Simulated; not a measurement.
**TeWSe (2H monolayer (Janus)): the gap up the ladder of methods**

Aim: the gap of TeWSe (2H monolayer (Janus)) at several levels of theory on one structure, with the time that each takes.

Program: an electronic-structure code. Level of theory: density functionals, hybrids and G0W0, plane waves, PAW. Results are calculated unless marked as measured.

### 1. Starting point

The cell holds 3 atoms: 1 W, 1 Se and 1 Te. Its edges and angles: a = 3.381 Å, b = 3.381 Å, c = 30.200 Å, α = 90.0°, β = 90.0°, γ = 120.0°. Vacuum lies along c.

The structure was relaxed with PBEsol. The runs that relaxed it are not among those shown. Spin-orbit coupling is left out unless a step names it. The Coulomb interaction is cut off across the vacuum.

The logs state that the PAW files were generated under PBE.

### 2. PBEsol on the 6×6×1 mesh

Levels along a band path and on the mesh show where this functional puts the band edges.

This step: DFT, PBEsol, plane waves, PAW; PAW set soft_1.

input.yaml

```yaml
crystal:
  lattice:
    - [3.3814410947, 0.0, 0.0]
    - [-1.6907205473, 2.9284138894, 0.0]
    - [0.0, 0.0, 30.2]
  atoms:
    - { symbol: W, position: [0.3333333333, 0.6666666667, 0.5041438532] }
    - { symbol: Se, position: [0.6666666667, 0.3333333333, 0.5577226774] }
    - { symbol: Te, position: [0.6666666667, 0.3333333333, 0.4422773226] }
  periodic: [true, true, false]
kpoints:
  mp_grid: { grid: [6, 6, 1] }
  band_path:
    path:
      - [0, 0, 0]
      - [0.5, 0, 0]
      - [0.3333333333333, 0.3333333333333, 0]
      - [0, 0, 0]
    npoints: 10
hamiltonian:
  xc: pbesol
  pseudopotentials: { kind: paw, paw: { folder: soft_1 }, xc_functional: pbe }
scf:
  occupations: { method: fermi_dirac, width: 0.02 }
  n_extra_bands: 5
output:
  eigenvalues: true
  write_density: true
  write_potential: true
  elf: true
  volumetric_format: npy
```

On the command line:

```sh
dft run input.yaml --threads 4 --pin off --max-ram 17510MiB --backend cpu --events-out ev --progress --plain --runs-dir out
```

Numbers of over 12 decimals in the logs are rounded to 6 here.

What it wrote:

```text
scf.n_extra_bands = 5 over 23 filled bands (N_el = 46.0): the run solves 28 bands
Engine: dft, aarch64-unknown-linux-gnu
Pseudopotentials: kind: paw
Pseudopotential: W, paw, valence charge 14, recommended cutoff 420 eV (normal), soft_1/W.paw
Pseudopotential: Se, paw, valence charge 16, recommended cutoff 420 eV (normal), soft_1/Se.paw
Pseudopotential: Te, paw, valence charge 16, recommended cutoff 420 eV (normal), soft_1/Te.paw
Functional definition: PBEsol
  exchange = pbesol_x
  correlation = pbesol_c
Crystal: 3 atoms, lattice volume = 299.048 Å³
Basis set: ecut = 420 eV, 5885 PW (Γ)
Bands: 28, of which v1, the nominal top of the filled ones, is band 23 counted from 1 (22 counted from 0)
Symmetry: 6 space group operations
Space group: P3m1 (ITA 156), of the structure as read, at distance tolerance 6.7e-5 Å
k-points: 7 of 36 (time reversal used)
Non-local potential: W, projectors of the file, l = 0: 3, l = 1: 2, l = 2: 2, l = 3: 1
Non-local potential: Se, projectors of the file, l = 0: 2, l = 1: 2, l = 2: 3, l = 3: 1
Non-local potential: Te, projectors of the file, l = 0: 2, l = 1: 2, l = 2: 2, l = 3: 1
PAW form: soft (Blöchl's): semilocal exchange-correlation on the pseudo side does not see the compensation charge
PAW frozen core: W, regenerated for the run's functional, and the local potential with it (the file was generated under x = pbe(κ = 0.804, μ = 0.219515), c = pbe(β = 0.066725))
PAW frozen core: Se, regenerated for the run's functional, and the local potential with it (the file was generated under x = pbe(κ = 0.804, μ = 0.219515), c = pbe(β = 0.066725))
PAW frozen core: Te, regenerated for the run's functional, and the local potential with it (the file was generated under x = pbe(κ = 0.804, μ = 0.219515), c = pbe(β = 0.066725))
PAW one-centre angular grid: W, 590 points (default); XC on 64 Gauss nodes
PAW one-centre angular grid: Se, 590 points (default); XC on 64 Gauss nodes
PAW one-centre angular grid: Te, 590 points (default); XC on 64 Gauss nodes
Initial density: superposition of atomic densities (neutral atoms: chi_scale 0, normalization atom)
Initial wavefunctions: pseudopotential atomic-orbital guess
Functional: x = pbesol(κ = 0.804, μ = 0.123457), c = pbesol(β = 0.046)
SCF iter   1: F=—  HF=-22584.721920 eV  |F-HF|=—  |Δ(HF+E_count)|=         —  Δρ=1.50e-2  dr2=2.52e0  ethr=3.10e-3  ⟨swp⟩=17.3  Hψ=1564  notcnv=0
preconditioner: auto → Resta (q_TF=auto, 1.997 Å⁻¹)  ε∞=2.2  [insulator: Δε(μ)=1.303 eV  Ē_g=8.445 eV  σ=0.020 eV  W_gap=1.00  n_scr=18 (ndim 8)  ℏωp=9.1 eV  f_vac=0.748  D(μ)=0.00/eV (n_scr^D=0)  ε∞_Penn≈2.2  vacuum switching on, ρ_ref=5.2e-3 e/Å³]
SCF iter   2: F=—  HF=-22584.678061 eV  |F-HF|=—  |Δ(HF+E_count)|=   4.39e-2  Δρ=1.37e-2  dr2=4.18e0  ethr=3.10e-3  ⟨swp⟩=4.9  Hψ=409  notcnv=0  defer=7
SCF iter   3: F=—  HF=-22584.333384 eV  |F-HF|=—  |Δ(HF+E_count)|=   3.45e-1  Δρ=6.81e-3  dr2=4.92e-1  ethr=3.10e-3  ⟨swp⟩=4.3  Hψ=400  notcnv=0  defer=7
SCF iter   4: F=—  HF=-22584.287385 eV  |F-HF|=—  |Δ(HF+E_count)|=   4.60e-2  Δρ=3.44e-3  dr2=1.09e-1  ethr=1.07e-3  ⟨swp⟩=3.6  Hψ=342  notcnv=0  defer=7
SCF iter   5: F=—  HF=-22584.274405 eV  |F-HF|=—  |Δ(HF+E_count)|=   1.30e-2  Δρ=1.40e-3  dr2=4.76e-3  ethr=2.37e-4  ⟨swp⟩=3.1  Hψ=337  notcnv=0  defer=7
SCF iter   6: F=—  HF=-22584.274514 eV  |F-HF|=—  |Δ(HF+E_count)|=   1.09e-4  Δρ=4.37e-4  dr2=1.00e-3  ethr=1.03e-5  ⟨swp⟩=3.6  Hψ=471  notcnv=0  defer=7
SCF iter   7: F=—  HF=-22584.274510 eV  |F-HF|=—  |Δ(HF+E_count)|=   3.99e-6  Δρ=1.40e-4  dr2=5.27e-5  ethr=2.17e-6  ⟨swp⟩=2.9  Hψ=305  notcnv=0  defer=7
SCF iter   8: F=—  HF=-22584.274530 eV  |F-HF|=—  |Δ(HF+E_count)|=   2.01e-5  Δρ=3.82e-5  dr2=4.97e-6  ethr=1.15e-7  ⟨swp⟩=3.4  Hψ=330  notcnv=0  defer=7
SCF iter   9: F=—  HF=-22584.274535 eV  |F-HF|=—  |Δ(HF+E_count)|=   5.27e-6  Δρ=8.37e-6  dr2=4.46e-7  ethr=1.08e-8  ⟨swp⟩=3.7  Hψ=426  notcnv=0  defer=7
SCF iter  10: F=-22584.274535 eV  HF=-22584.274535 eV  |F-HF|=2.70e-8  |Δ(HF+E_count)|=   1.74e-7  Δρ=3.05e-6  dr2=3.35e-8  ethr=2.17e-10  ⟨swp⟩=17.1  Hψ=915  notcnv=0
SCF 1 converged in 10 iterations: F = -22584.274535 eV  dr2 = 3.35e-8
[...]
NSCF: frozen V_eff on 31 k-points
WARN: The output density's exchange-correlation potential varies sharply where the density is thin. Do not read a vacuum level from v_tot or v_xc, or from such a field of the output density. On a cell that repeats whose density bears no net charge and no dipole along the vacuum's axis use v_es (v_loc + v_h of the components); under efield.dipole_correction with no amplitude use v_es + v_field, which holds any externa [...]
SCF converged after 10 iterations
Free energy (F): -22584.274535 eV
Harris-Foulkes:  -22584.274535 eV  (|F-HF|=2.70e-8)
Internal energy: -22584.274535 eV  (E = F + TS)
E sigma→0 (E₀):  -22584.274535 eV
Fermi energy:    -4.252568 eV
--- Per-component energies (eV) ---
  E_band       = -1533.241468
  E_kinetic    = 707.612891
  E_local      = -116435.121532  (includes V_loc(G=0)·N_el)
  E_nonlocal   = -305.801779
  E_hartree    = 57837.931300
  E_xc         = -472.538094
  E_vxc        = -424.134284  (∫ρ·V_xc dr)
  E_paw        = -15132.236845  (= ΣΔE_a)
  E_vpaw       = -751.635479  (= ΣTr[D̂ρ^β])
  E_aug_tail   = -0.000125  (compensation charges beyond the density's cutoff)
  E_ewald      = 51214.274528
  E_core_change = 1.605121  (= ΣΔE_core)
  E_smearing   = -0.000000  (= −TS)
  E_closure    = -0.000000  (closes the sum)
  Σ components = -22584.274535   (vs F -22584.274535, Δ=0.00e0)
--- Band table (eV; the first three rows and the last of 7) ---
  k-point 0: bands = [... 19 lower, -7.1727, -5.7776, -5.7776, -5.2554, -1.9872 (-1.9872°), -1.9872 (-1.9872°), -1.1517, -1.1517, ... 1 higher]
  k-point 1: bands = [... 19 lower, -7.0195, -6.2426, -6.1143, -5.4014, -2.8090, -2.3693, -2.1147, -1.1818, ... 1 higher]
  k-point 2: bands = [... 19 lower, -7.4383, -6.8680, -6.0840, -5.7570, -3.1600, -2.7177, -1.7598, -0.7446, ... 1 higher]
  k-point 6: bands = [... 19 lower, -8.4134, -8.2951, -7.0500, -4.9940, -3.4973, -2.5599, -1.6140, -0.2086, ... 1 higher]
  ° read free of the cell's end (the report's vacuum.weakly_bound_levels)
```

It took 5.3 s on 4 threads of Arm Neoverse V1, shared host; peak memory 0.59 GiB.

Numbers from this step:

- filled bands: 23
- gap: 1.496 eV
- valence top at: K
- conduction bottom at: k = (0.200, 0.200, 0.000)
- least direct gap: 1.497 eV
- cell height: 30.20 Å
- thickness between outer atoms: 3.486 Å
- ionisation potential (top face): 5.329 eV
- electron affinity (top face): 3.832 eV

Over mesh and path the gap is 1.496 eV, from k = (0.333, 0.333, 0.000) to k = (0.200, 0.200, 0.000), and equal within 1 meV to the least direct gap at k = (0.333, 0.333, 0.000). The program's warnings for this run: xc potential rough in thin density.

### 3. PBEsol+SOC on the 9×9×1 mesh

This run has two-component orbitals with spin-orbit coupling.

This step: DFT, PBEsol with spin-orbit coupling, plane waves, PAW; PAW set soft_1.

input.yaml: that of step 2 with these lines changed.

```diff
@@ -11,3 +11,3 @@
 kpoints:
-  mp_grid: { grid: [6, 6, 1] }
+  mp_grid: { grid: [9, 9, 1] }
   band_path:
@@ -21,11 +21,10 @@
   xc: pbesol
-  pseudopotentials: { kind: paw, paw: { folder: soft_1 }, xc_functional: pbe }
+  pseudopotentials: { kind: paw_fr, paw: { folder: soft_1 }, xc_functional: pbe }
 scf:
-  occupations: { method: fermi_dirac, width: 0.02 }
-  n_extra_bands: 5
+  occupations: { method: fixed }
+  n_extra_bands: 10
+magnetization:
+  noncollinear: true
+  spin_orbit: true
 output:
   eigenvalues: true
-  write_density: true
-  write_potential: true
-  elf: true
-  volumetric_format: npy
```

What it wrote:

```text
[...]
non-collinear run that drives no moment, with spin-orbit: no starting moment large enough to seed its density (crystal.atoms[].spin), no starting occupations that ask for one, no magnetisation constraint and no magnetic field, so the semilocal B_xc is pinned to zero
Crystal: 3 atoms, lattice volume = 299.048 Å³
Basis set: ecut = 420 eV, 5885 PW (Γ)
Bands: 56, of which v1, the nominal top of the filled ones, is band 46 counted from 1 (45 counted from 0)
Symmetry: 6 space group operations + 6 with time reversal
[...]
k-points: 12 of 81 (time reversal used)
Projection manifold: j_resolved (fully-relativistic pseudo-atomic orbitals)
[...]
Absolute magnetization: 0.0000 μB (∫|m|)
  site 0: m = (+0.0000, +0.0000, +0.0000) μB, |m| = 0.0000 μB  (R = 1.05 Å)
  site 1: m = (+0.0000, +0.0000, +0.0000) μB, |m| = 0.0000 μB  (R = 1.05 Å)
  site 2: m = (+0.0000, +0.0000, +0.0000) μB, |m| = 0.0000 μB  (R = 1.11 Å)
Free energy (F): -22611.212881 eV
[...]
Internal energy: -22611.212881 eV  (E = F + TS)
E sigma→0 (E₀):  -22611.212881 eV
Fermi energy:    -4.749293 eV
[...]
--- Band table (eV; the first three rows and the last of 12) ---
  k-point 0: bands = [... 42 lower, -5.5980, -5.5980, -5.1480, -5.1480, -2.1106 (-2.1105°), -2.1106 (-2.1105°), -1.8644 (-1.8644°), -1.8644 (-1.8644°), ... 6 higher]
  k-point 1: bands = [... 42 lower, -5.8144, -5.8054, -5.2726, -5.1390, -2.4857, -2.3570, -2.1627, -2.0958 (-2.0958°), ... 6 higher]
  k-point 2: bands = [... 42 lower, -6.0979, -5.9851, -5.6275, -5.5509, -3.1938, -3.0679, -2.4673, -2.3823, ... 6 higher]
  k-point 11: bands = [... 42 lower, -7.1025, -7.0268, -5.1927, -4.7493, -3.5380, -3.4897, -2.5226, -2.5122, ... 6 higher]
  ° read free of the cell's end (the report's vacuum.weakly_bound_levels)
[key lines of the parts left out:]
SCF converged after 10 iterations
Magnetization: |M| = 0.0000 μB,  M = (+0.0000, +0.0000, +0.0000) μB
```

It took 43 s on 4 threads; peak memory 1.6 GiB; 2.7 min of CPU time.

This step gave:

```
filled bands                    : 46
gap                             : 1.163 eV
valence top at                  : K
conduction bottom at            : k = (0.200, 0.200, 0.000)
least direct gap                : 1.211 eV
cell height                     : 30.20 Å
thickness between outer atoms   : 3.486 Å
ionisation potential (top face) : 5.089 eV
electron affinity (top face)    : 3.926 eV
```

Over mesh and path the gap is 1.163 eV, from k = (0.333, 0.333, 0.000) to k = (0.200, 0.200, 0.000). The least direct gap found is 1.211 eV, at k = (0.333, 0.333, 0.000). On the 9×9×1 mesh alone the same run gives 1.211 eV, so that mesh misses an edge of PBEsol+SOC: 1.211 − 1.163 = +0.048 eV. PBEsol+SOC against PBEsol: 1.163 − 1.496 = −0.333 eV. The runs also differ in mesh (6×6×1 and 9×9×1), so how much of this comes from spin-orbit coupling alone is not known.

### 4. HSE06 on the 6×6×1 mesh

HSE06 mixes in a quarter of exact exchange at short range.

This step: DFT, HSE06, plane waves, PAW; PAW set soft_1.

input.yaml

```yaml
crystal:
  lattice:
    - [3.3814410947, 0.0, 0.0]
    - [-1.6907205473, 2.9284138894, 0.0]
    - [0.0, 0.0, 30.2]
  atoms:
    - { symbol: W, position: [0.3333333333, 0.6666666667, 0.5041438532] }
    - { symbol: Se, position: [0.6666666667, 0.3333333333, 0.5577226774] }
    - { symbol: Te, position: [0.6666666667, 0.3333333333, 0.4422773226] }
  periodic: [true, true, false]
kpoints:
  mp_grid: { grid: [6, 6, 1] }
  band_path:
    path:
      - [0.0, 0.0, 0.0]
      - [0.5, 0.0, 0.0]
      - [0.3333333333, 0.3333333333, 0.0]
      - [0.2, 0.2, 0.0]
    npoints: 1
hamiltonian:
  xc: hse06
  pseudopotentials: { kind: paw, paw: { folder: soft_1 } }
scf:
  occupations: { method: fixed }
  n_extra_bands: 5
  convergence: { dr2_threshold: 1.0e-10 }
output:
  eigenvalues: true
  write_density: true
  write_potential: true
  elf: true
  volumetric_format: npy
```

What it wrote:

```text
[...]
davidson cushion auto → on  (no smearing: the cushion is to keep the highest requested band from converging to the state above it; pin scf.eigensolver.cushion to override)
Crystal: 3 atoms, lattice volume = 299.048 Å³
Basis set: ecut = 420 eV, 5885 PW (Γ)
Bands: 28, of which v1, the nominal top of the filled ones, is band 23 counted from 1 (22 counted from 0)
Symmetry: 6 space group operations
[...]
k-points: 7 of 36 (time reversal used)
[...]
k-point 0: bands = [... 19 lower, -7.8190, -6.1988, -6.1988, -5.5903, -1.6493, -1.6493, -0.9099, -0.7819, ... 1 higher]
  k-point 1: bands = [... 19 lower, -7.6337, -6.7442, -6.5882, -5.7829, -2.5423, -2.0186, -1.8144, -0.7760, ... 1 higher]
  k-point 2: bands = [... 19 lower, -8.0848, -7.4613, -6.5415, -6.2254, -2.9127, -2.4485, -1.3601, -0.2672, ... 1 higher]
  k-point 6: bands = [... 19 lower, -9.1923, -9.0314, -7.6902, -5.2642, -3.2999, -2.2555, -1.2037, 0.2886, ... 1 higher]
  the weakly bound empty levels are not read free of the cell's end (exact_exchange)
[key lines of the parts left out:]
Free energy (F): -22842.731391 eV
Fermi energy:    -5.264229 eV
```

Wall time 80 s (4 threads); peak memory 4.4 GiB; 5 min of CPU time.

This step gave:

```yaml
gap: 1.959 eV
valence_top_at: K
conduction_bottom_at: k = (0.200, 0.200, 0.000)
least_direct_gap: 1.964 eV
ionisation_potential_top_face: 5.647 eV
electron_affinity_top_face: 3.688 eV
exact_exchange_fraction: 0.25
```

Over mesh and listed points the gap is 1.959 eV, from k = (0.333, 0.333, 0.000) to k = (0.200, 0.200, 0.000). The least direct gap found is 1.964 eV, at k = (0.333, 0.333, 0.000). On the 6×6×1 mesh alone the same run gives 1.964 eV, so that mesh misses an edge of HSE06: 1.964 − 1.959 = +0.005 eV. HSE06 against PBEsol: 1.959 − 1.496 = +0.463 eV, with the same mesh, files and cutoff, and both edges at the same k points. The program's warnings for this run: xc potential rough in thin density.

### 5. PBE0 on the 6×6×1 mesh

PBE0 mixes in a quarter of exact exchange at all distances.

This step: DFT, PBE0, plane waves, PAW; PAW set soft_1.

input.yaml: that of step 4 with these lines changed.

```diff
@@ -20,3 +20,3 @@
 hamiltonian:
-  xc: hse06
+  xc: pbe0
   pseudopotentials: { kind: paw, paw: { folder: soft_1 } }
@@ -25,8 +25,3 @@
   n_extra_bands: 5
-  convergence: { dr2_threshold: 1.0e-10 }
 output:
   eigenvalues: true
-  write_density: true
-  write_potential: true
-  elf: true
-  volumetric_format: npy
```

What it wrote:

```text
[...]
Crystal: 3 atoms, lattice volume = 299.048 Å³
Basis set: ecut = 420 eV, 5885 PW (Γ)
Bands: 28, of which v1, the nominal top of the filled ones, is band 23 counted from 1 (22 counted from 0)
Symmetry: 6 space group operations
[...]
k-points: 7 of 36 (time reversal used)
[...]
k-point 0: bands = [... 19 lower, -8.2036, -6.5450, -6.5450, -5.9450, -1.2927, -1.2927, -0.6708, -0.4065, ... 1 higher]
  k-point 1: bands = [... 19 lower, -8.0098, -7.0988, -6.9480, -6.1367, -2.1937, -1.6694, -1.4540, -0.4025, ... 1 higher]
  k-point 2: bands = [... 19 lower, -8.4619, -7.8347, -6.9140, -6.5773, -2.5567, -2.0975, -0.9955, 0.1144, ... 1 higher]
  k-point 6: bands = [... 19 lower, -9.5849, -9.4208, -8.0644, -5.5943, -2.9759, -1.9022, -0.8201, 0.6575, ... 1 higher]
  the weakly bound empty levels are not read free of the cell's end (exact_exchange)
[key lines of the parts left out:]
Free energy (F): -22839.342129 eV
Fermi energy:    -5.594296 eV
```

Run time: 78 s. Hardware: 4 threads; peak memory 4.4 GiB; 4.9 min of CPU time.

This step gave:

```yaml
gap: 2.618 eV
valence_top_at: K
conduction_bottom_at: K
least_direct_gap: 2.618 eV
ionisation_potential_top_face: 5.981 eV
electron_affinity_top_face: 3.362 eV
exact_exchange_fraction: 0.25
```

Over mesh and listed points the gap is 2.618 eV, direct, at k = (0.333, 0.333, 0.000). PBE0 against HSE06: 2.618 − 1.959 = +0.659 eV. Mesh, set of files and cutoff are the same, but the conduction bottom lies at another k point, so this need not be the shift of one pair of states.

### 6. G0W0@PBEsol, 6×6×1 mesh, 579 empty bands, screening to 90 eV, PAW set soft_1 files

G0W0 replaces the xc potential by a self-energy built once from the orbitals of the start. Levels are corrected in the window of bands that the input names, at points of the mesh.

This step: G0W0 on PBEsol, plane waves, PAW; PAW set soft_1.

input.yaml

```yaml
crystal:
  lattice:
    - [3.3814410947, 0.0, 0.0]
    - [-1.6907205473, 2.9284138894, 0.0]
    - [0.0, 0.0, 30.2]
  atoms:
    - { symbol: W, position: [0.3333333333, 0.6666666667, 0.5041438532] }
    - { symbol: Se, position: [0.6666666667, 0.3333333333, 0.5577226774] }
    - { symbol: Te, position: [0.6666666667, 0.3333333333, 0.4422773226] }
  periodic: [true, true, false]
kpoints:
  mp_grid: { grid: [6, 6, 1] }
hamiltonian:
  xc: pbesol
  pseudopotentials: { kind: paw, paw: { folder: soft_1 }, xc_functional: pbe }
scf:
  occupations: { method: fixed }
  convergence: { dr2_threshold: 1.0e-10 }
gw:
  n_empty_bands: 579
  ecut_chi: 90.0
  qp_bands: [v2, c2]
  qp_kpoints: band_edges
  screening: { model: contour_deformation }
```

What it wrote:

```text
[...]
Crystal: 3 atoms, lattice volume = 299.048 Å³
Basis set: ecut = 420 eV, 5885 PW (Γ)
Bands: 28, of which v1, the nominal top of the filled ones, is band 23 counted from 1 (22 counted from 0)
Symmetry: 6 space group operations
[...]
k-points: 7 of 36 (time reversal used)
[...]
1    25     -2.3688   -13.2853    -3.9217   -17.7383  0.7322    -1.8267    -1.8376  root
[...]
6    22     -7.0495   -18.7288     2.0128   -16.3332  0.7034    -7.4386    -7.4324  root
     6    23     -4.9936   -17.8101     0.2609   -17.4140  0.7223    -5.1292    -5.1288  root
     6    24     -3.4969   -15.1852    -3.7498   -19.4602  0.7158    -2.9628    -2.9717  root
     6    25     -2.5594   -12.7463    -3.8578   -17.0973  0.7293    -2.0575    -2.0664  root
[key lines of the parts left out:]
SCF converged after 14 iterations
Free energy (F): -22584.274535 eV
Fermi energy:    -4.993589 eV
```

Elapsed: 8.9 min, on 4 threads; peak memory 6.1 GiB.

This step gave:

```yaml
bands_summed: 602
plane_waves_in_the_screening_matrix: 605
g0w0_gap_over_the_corrected_points: 2.087 eV
k_of_the_valence_top: 0.3333, 0.3333, 0
k_of_the_conduction_bottom: 0.1667, 0.1667, 0
starting_gap_on_the_mesh: 1.497 eV
z_at_the_valence_top: 0.7223
z_at_the_conduction_bottom: 0.7324
least_direct_g0w0_gap_over_the_corrected_points: 2.157 eV
```

Over all 7 irreducible mesh points the G0W0 gap is 2.087 eV, from k = (0.333, 0.333, 0.000) to k = (0.167, 0.167, 0.000). The PBEsol gap of this run on the mesh is 1.497 eV. Other states bound it: the two that bound the G0W0 gap lie 1.519 eV apart in PBEsol, so state for state the correction is 2.087 − 1.519 = +0.568 eV, while gap against gap it is 2.087 − 1.497 = +0.590 eV.

[end of part 1 of 2]

[Paths, hosts, dates, memory and timing lines, banners, echoed tables and standing remarks are left out of the program output.]

[Logs are printed without paths, hosts, clocks, repeated set-up lines and the standing remarks that a program may print on its own settings, such as how far it seeks lower states.]

[Runs of the session that timed out or met a known fault of the program may be left out.]

[Cells called generated may have been cut or substituted from an entry of the Crystallography Open Database or the Materials Project.]

[Hosts, paths, dates, database ids (printed as entryN), source tags and the programs' standing remarks are cut or masked in the printed files.]
